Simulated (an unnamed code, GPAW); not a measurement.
# A 13-layer slab of Ta(111): work function by functional and basis, part 2 of 4

Aim: the work function of both faces of a 13-layer slab of Ta(111), and its spread over functionals and bases.

GPAW 26.7.0 and the unnamed code; unnamed-code plane waves; slab in vacuum with a dipole correction, relaxation; PAW set soft_1 (the session's first sound run).

So far, upper work function (eV): step 2 (relaxation) 3.85.

**3. Plane waves, PBE**

With the geometry fixed, the planar mean of the potential gives the vacuum level on each side.

This step: GPAW, PAW setups; slab in vacuum (GPAW 26.7.0).

File run.py:

```python
import json
import numpy as np
from ase import Atoms
from gpaw import GPAW, PW

slab = Atoms(
    ['Ta', 'Ta', 'Ta', 'Ta', 'Ta', 'Ta', 'Ta', 'Ta', 'Ta', 'Ta', 'Ta', 'Ta', 'Ta'],
    positions=[
        [0.00000, 0.00000, 9.00000],
        [2.34052, 1.35130, 9.95551],
        [4.68105, 2.70260, 10.91103],
        [0.00000, 0.00000, 11.86654],
        [2.34052, 1.35130, 12.82206],
        [4.68105, 2.70260, 13.77757],
        [0.00000, -0.00000, 14.74882],
        [2.34052, 1.35130, 15.72359],
        [4.68105, 2.70260, 16.65860],
        [-0.00000, 0.00000, 17.56898],
        [2.34052, 1.35130, 18.68237],
        [4.68105, 2.70260, 19.46845],
        [-0.00000, 0.00000, 20.19596]],
    cell=[[4.68105, 0.0, 0.0], [2.34052, 4.05391, 0.0], [0.0, 0.0, 29.46618]],
    pbc=[True, True, False])

slab.calc = GPAW(mode=PW(400), xc='PBE', kpts={'size': (8, 8, 1), 'gamma': True},
                 occupations={'name': 'fermi-dirac', 'width': 0.1}, nbands='160%',
                 convergence={'density': 1e-05}, maxiter=200,
                 poissonsolver={'dipolelayer': 'xy'},
                 symmetry={'tolerance': 1e-3}, txt='slab.txt')
result = {}
energy = slab.get_potential_energy()
fermi = slab.calc.get_fermi_level()
v = slab.calc.get_electrostatic_potential().mean((0, 1)) - fermi
n = slab.calc.get_pseudo_density().mean((0, 1))
L = slab.cell[2, 2]
z = np.arange(len(v)) * L / len(v)
low, high = slab.positions[:, 2].min(), slab.positions[:, 2].max()
below, above = np.interp([low - 6.8, high + 6.8], z, v)
slopes = [np.interp(x, z, np.gradient(v, z)) for x in (low - 6.8, high + 6.8)]
eps = np.array([[slab.calc.get_eigenvalues(k, s) for k in range(len(slab.calc.get_ibz_k_points()))]
                for s in range(slab.calc.get_number_of_spins())]) - fermi
top, bottom = eps[eps < 0].max(), eps[eps > 0].min()
dipole = slab.get_dipole_moment()[2]
print(f'energy {energy:.4f} eV, Fermi level {fermi:.4f} eV, dipole {dipole:.5f} e A')
print(f'potential 6.8 A off the faces, from the Fermi level: lower {below:.4f} eV, upper {above:.4f} eV')
print(f'slope of the potential there: lower {slopes[0]:.5f}, upper {slopes[1]:.5f} eV/A')
print(f'nearest levels on the mesh: {top:.4f} and {bottom:.4f} eV')
print('magnetic moment', round(slab.get_magnetic_moment(), 3))
result.update(energy=energy, fermi=fermi, dipole=dipole, below=below, above=above, slopes=slopes, edges=[top, bottom],
              z=z.tolist(), v=v.tolist(), n=n.tolist(), positions=slab.positions.tolist(),
              forces=slab.get_forces(apply_constraint=False).tolist(), moments=slab.get_magnetic_moments().tolist())
json.dump(result, open('result.json', 'w'))
```

Launch:

```bash
OMP_NUM_THREADS=1 OPENBLAS_NUM_THREADS=1 python run.py
```

The log of the run:

```text
energy -121.2689 eV, Fermi level 2.9353 eV, dipole -0.03742 e A
potential 6.8 A off the faces, from the Fermi level: lower 3.4959 eV, upper 3.8495 eV
slope of the potential there: lower -0.00002, upper 0.00002 eV/A
nearest levels on the mesh: -0.0110 and 0.0131 eV
magnetic moment 0.0
```

This step gave:

```yaml
dipole_along_the_normal: -0.03742 e·Å
levels_nearest_the_fermi_level_on_the_mesh: -0.01095, 0.01309 eV from the Fermi level
upper_work_function: 3.849 eV
lower_work_function: 3.496 eV
```

Electrostatic potential energy of an electron (without an applied field's), less the Fermi level, planar mean against z:

z (Å), electrostatic potential energy of an electron (without an applied field's), less the Fermi level, planar mean (eV) and a bar from the least value:
```
        0        3.7 ##############################
        1        3.5 #############################
        2        3.5 #############################
        3        3.5 #############################
        4        3.5 #############################
        5        3.5 #############################
        6        3.5 #############################
        7        3.2 #############################
        8        1.0 #########################
        9      -10.5 ######
       10      -12.3 ###
       11      -12.3 ###
       12      -12.1 ####
       13      -11.9 ####
       14      -11.6 ####
       15      -11.5 #####
       16      -11.8 ####
       17      -12.0 ####
       18       -9.4 ########
       19      -14.1 
       20      -14.3 
       21       -0.6 #######################
       22        3.4 #############################
       23        3.8 ##############################
       24        3.8 ##############################
       25        3.8 ##############################
       26        3.8 ##############################
       27        3.8 ##############################
       28        3.8 ##############################
       29        3.8 ##############################
```

The pseudo valence density, planar mean oscillates, so the rows of the table below give means over windows of 1 Å about each position, cut where the curve ends. Its maxima inside the range that stand out by 2 % of the span (Å: e/Å³): 9.1: 0.717, 9.9: 0.793, 10.9: 0.801, 11.8: 0.795, 12.8: 0.806, 13.7: 0.786, 14.7: 0.798, 15.8: 0.803, 16.6: 0.816, 17.5: 0.782, 18.7: 0.845, 19.6: 0.893. Its minima: 9.5: 0.596, 10.5: 0.648, 11.4: 0.626, 12.4: 0.639, 13.3: 0.629, 14.3: 0.619, 15.2: 0.625, 16.2: 0.648, 17.0: 0.666, 18.1: 0.527, 18.9: 0.810.

The pseudo valence density, planar mean by z; means over each step:

z (Å), pseudo valence density, planar mean (e/Å³) and a bar:
```
        4      0.000 
        5      0.000 
        6      0.001 
        7      0.009 
        8      0.109 ####
        9      0.587 #####################
       10      0.707 ##########################
       11      0.715 ##########################
       12      0.716 ##########################
       13      0.714 ##########################
       14      0.708 ##########################
       15      0.707 ##########################
       16      0.728 ##########################
       17      0.736 ###########################
       18      0.649 #######################
       19      0.829 ##############################
       20      0.776 ############################
       21      0.195 #######
       22      0.016 #
       23      0.002 
       24      0.000 
       25      0.000
```

Force by atom:

```
atom  x (eV/Å)  y (eV/Å)  z (eV/Å)  size
 Ta1      0.00      0.00      1.94  1.94
 Ta2      0.00      0.00      0.22  0.22
 Ta3      0.00      0.00     -1.31  1.31
 Ta4      0.00      0.00     -0.68  0.68
 Ta5      0.00      0.00     -0.21  0.21
 Ta6      0.00      0.00      0.02  0.02
 Ta7      0.00      0.00     -0.01  0.01
 Ta8      0.00      0.00      0.01  0.01
 Ta9      0.00      0.00      0.00  0.00
Ta10      0.00      0.00     -0.04  0.04
Ta11      0.00      0.00     -0.01  0.01
Ta12      0.00      0.00      0.00  0.00
Ta13      0.00      0.00      0.07  0.07
```

The potential is flat to 2.3e-5 eV/Å where it is read, so the vacuum is wide enough. The geometry is the other program's minimum; here the largest force on a free atom is 0.069 eV/Å.

**4. OptPBE vdW: xc = "optPBE-vdW"**

The same geometry under optPBE-vdW, to see how far the functional moves the levels against the vacuum (the van der Waals functionals take revPBE setups).

Changes to run.py since step 3:

```diff
@@ -24,3 +24,3 @@
 
-slab.calc = GPAW(mode=PW(400), xc='PBE', kpts={'size': (8, 8, 1), 'gamma': True},
+slab.calc = GPAW(mode=PW(400), xc='optPBE-vdW', kpts={'size': (8, 8, 1), 'gamma': True},
                  occupations={'name': 'fermi-dirac', 'width': 0.1}, nbands='160%',
```

The log of the run:

```text
energy -340.7811 eV, Fermi level 2.8156 eV, dipole -0.03571 e A
potential 6.8 A off the faces, from the Fermi level: lower 3.7395 eV, upper 4.0767 eV
slope of the potential there: lower -0.00005, upper 0.00003 eV/A
nearest levels on the mesh: -0.0034 and 0.0006 eV
magnetic moment 0.0
```

This step gave:

```yaml
dipole_along_the_normal: -0.03571 e·Å
levels_nearest_the_fermi_level_on_the_mesh: -0.003378, 6.41e-4 eV from the Fermi level
upper_work_function: 4.077 eV
lower_work_function: 3.740 eV
```

Table of electrostatic potential energy of an electron (without an applied field's), less the Fermi level, planar mean by z:

```
z (Å)  electrostatic potential energy of an electron (without an applied field's), less the Fermi level, planar mean (eV)
    0                                                                                                                3.91
    1                                                                                                                3.74
    2                                                                                                                3.74
    3                                                                                                                3.74
    4                                                                                                                3.74
    5                                                                                                                3.73
    6                                                                                                                3.69
    7                                                                                                                3.39
    8                                                                                                                1.03
    9                                                                                                               -10.5
   10                                                                                                               -12.3
   11                                                                                                               -12.3
   12                                                                                                               -12.1
   13                                                                                                               -11.9
   14                                                                                                               -11.6
   15                                                                                                               -11.5
   16                                                                                                               -11.8
   17                                                                                                               -12.0
   18                                                                                                               -9.46
   19                                                                                                               -14.1
   20                                                                                                               -14.3
   21                                                                                                              -0.519
   22                                                                                                                3.52
   23                                                                                                                4.00
   24                                                                                                                4.07
   25                                                                                                                4.08
   26                                                                                                                4.08
   27                                                                                                                4.08
   28                                                                                                                4.08
   29                                                                                                                4.08
```

The pseudo valence density, planar mean oscillates, so the rows of the table below give means over windows of 1 Å about each position, cut where the curve ends. Its maxima inside the range that stand out by 2 % of the span (Å: e/Å³): 9.1: 0.718, 9.9: 0.793, 10.9: 0.801, 11.8: 0.795, 12.8: 0.806, 13.7: 0.786, 14.7: 0.798, 15.8: 0.803, 16.6: 0.817, 17.5: 0.782, 18.7: 0.845, 19.6: 0.893. Its minima: 9.5: 0.596, 10.5: 0.648, 11.4: 0.626, 12.4: 0.639, 13.3: 0.629, 14.3: 0.619, 15.2: 0.625, 16.2: 0.647, 17.0: 0.666, 18.1: 0.527, 18.9: 0.810.

The pseudo valence density, planar mean by z; means over each step:

```
z (Å)  pseudo valence density, planar mean (e/Å³)
    4                                      2.6e-5
    5                                      1.8e-4
    6                                     0.00123
    7                                     0.00977
    8                                       0.109
    9                                       0.587
   10                                       0.707
   11                                       0.714
   12                                       0.716
   13                                       0.714
   14                                       0.708
   15                                       0.707
   16                                       0.728
   17                                       0.737
   18                                       0.649
   19                                       0.829
   20                                       0.777
   21                                       0.195
   22                                      0.0164
   23                                     0.00199
   24                                      2.7e-4
   25                                      3.6e-5
```

Force by atom:

```
atom  x (eV/Å)  y (eV/Å)  z (eV/Å)  size
 Ta1      0.00      0.00      1.67  1.67
 Ta2      0.00      0.00      0.04  0.04
 Ta3      0.00      0.00     -1.33  1.33
 Ta4      0.00      0.00     -0.66  0.66
 Ta5      0.00      0.00     -0.21  0.21
 Ta6      0.00      0.00      0.04  0.04
 Ta7      0.00      0.00     -0.02  0.02
 Ta8      0.00      0.00      0.01  0.01
 Ta9      0.00      0.00      0.01  0.01
Ta10      0.00      0.00     -0.07  0.07
Ta11      0.00      0.00     -0.01  0.01
Ta12      0.00      0.00      0.19  0.19
Ta13      0.00      0.00      0.34  0.34
```

The upper face's work function is 4.077 eV, against 3.849 eV in the first plane-wave PBE run at this geometry.

**5. Self-consistent run: xc = "LDA"**

The same geometry under LDA, to see how far the functional moves the levels against the vacuum.

Changes to run.py since step 4:

```diff
@@ -24,3 +24,3 @@
 
-slab.calc = GPAW(mode=PW(400), xc='optPBE-vdW', kpts={'size': (8, 8, 1), 'gamma': True},
+slab.calc = GPAW(mode=PW(400), xc='LDA', kpts={'size': (8, 8, 1), 'gamma': True},
                  occupations={'name': 'fermi-dirac', 'width': 0.1}, nbands='160%',
```

The log of the run:

```text
energy -133.8580 eV, Fermi level 2.6338 eV, dipole -0.03727 e A
potential 6.8 A off the faces, from the Fermi level: lower 3.7686 eV, upper 4.1207 eV
slope of the potential there: lower -0.00002, upper 0.00001 eV/A
nearest levels on the mesh: -0.0063 and 0.0060 eV
magnetic moment 0.0
```

Numbers from this step:

```yaml
dipole_along_the_normal: -0.03727 e·Å
levels_nearest_the_fermi_level_on_the_mesh: -0.006271, 0.005957 eV from the Fermi level
upper_work_function: 4.121 eV
lower_work_function: 3.769 eV
```

The electrostatic potential energy of an electron (without an applied field's), less the Fermi level, planar mean by z:

z (Å), electrostatic potential energy of an electron (without an applied field's), less the Fermi level, planar mean (eV) and a bar from the least value:
```
        0        3.9 ##############################
        1        3.8 #############################
        2        3.8 #############################
        3        3.8 #############################
        4        3.8 #############################
        5        3.8 #############################
        6        3.7 #############################
        7        3.5 #############################
        8        1.2 #########################
        9      -10.2 ######
       10      -12.0 ###
       11      -11.9 ###
       12      -11.8 ####
       13      -11.6 ####
       14      -11.3 ####
       15      -11.1 #####
       16      -11.5 ####
       17      -11.6 ####
       18       -9.1 ########
       19      -13.7 
       20      -13.9 
       21       -0.3 #######################
       22        3.7 #############################
       23        4.1 ##############################
       24        4.1 ##############################
       25        4.1 ##############################
       26        4.1 ##############################
       27        4.1 ##############################
       28        4.1 ##############################
       29        4.1 ##############################
```

The upper face's work function is 4.121 eV, against 3.849 eV in the first plane-wave PBE run at this geometry.

**6. Self-consistent run: xc = "RPBE"**

The same geometry under RPBE, to see how far the functional moves the levels against the vacuum.

Changes to run.py since step 5:

```diff
@@ -24,3 +24,3 @@
 
-slab.calc = GPAW(mode=PW(400), xc='LDA', kpts={'size': (8, 8, 1), 'gamma': True},
+slab.calc = GPAW(mode=PW(400), xc='RPBE', kpts={'size': (8, 8, 1), 'gamma': True},
                  occupations={'name': 'fermi-dirac', 'width': 0.1}, nbands='160%',
```

The log of the run:

```text
energy -115.2894 eV, Fermi level 3.0542 eV, dipole -0.03787 e A
potential 6.8 A off the faces, from the Fermi level: lower 3.3521 eV, upper 3.7098 eV
slope of the potential there: lower -0.00003, upper 0.00002 eV/A
nearest levels on the mesh: -0.0117 and 0.0119 eV
magnetic moment 0.0
```

This step gave:

```yaml
dipole_along_the_normal: -0.03787 e·Å
levels_nearest_the_fermi_level_on_the_mesh: -0.01166, 0.01193 eV from the Fermi level
upper_work_function: 3.710 eV
lower_work_function: 3.352 eV
```

The upper face's work function is 3.710 eV, against 3.849 eV in the first plane-wave PBE run at this geometry.

**7. Self-consistent run: xc = "revPBE"**

The same geometry under revPBE, to see how far the functional moves the levels against the vacuum.

Changes to run.py since step 6:

```diff
@@ -24,3 +24,3 @@
 
-slab.calc = GPAW(mode=PW(400), xc='RPBE', kpts={'size': (8, 8, 1), 'gamma': True},
+slab.calc = GPAW(mode=PW(400), xc='revPBE', kpts={'size': (8, 8, 1), 'gamma': True},
                  occupations={'name': 'fermi-dirac', 'width': 0.1}, nbands='160%',
```

The log of the run:

```text
energy -116.3984 eV, Fermi level 3.0338 eV, dipole -0.03802 e A
potential 6.8 A off the faces, from the Fermi level: lower 3.3649 eV, upper 3.7240 eV
slope of the potential there: lower -0.00003, upper 0.00002 eV/A
nearest levels on the mesh: -0.0115 and 0.0123 eV
magnetic moment 0.0
```

Numbers from this step:

```yaml
dipole_along_the_normal: -0.03802 e·Å
levels_nearest_the_fermi_level_on_the_mesh: -0.01147, 0.01228 eV from the Fermi level
upper_work_function: 3.724 eV
lower_work_function: 3.365 eV
```

The upper face's work function is 3.724 eV, against 3.849 eV in the first plane-wave PBE run at this geometry.

(Part 2 of 4 ends here.)

[Logs are printed without paths, hosts, clocks, repeated set-up lines and the standing remarks that a program may print on its own settings, such as how far it seeks lower states.]

[Hosts, paths, dates, database ids (printed as entryN), source tags and the programs' standing remarks are cut or masked in the printed files.]
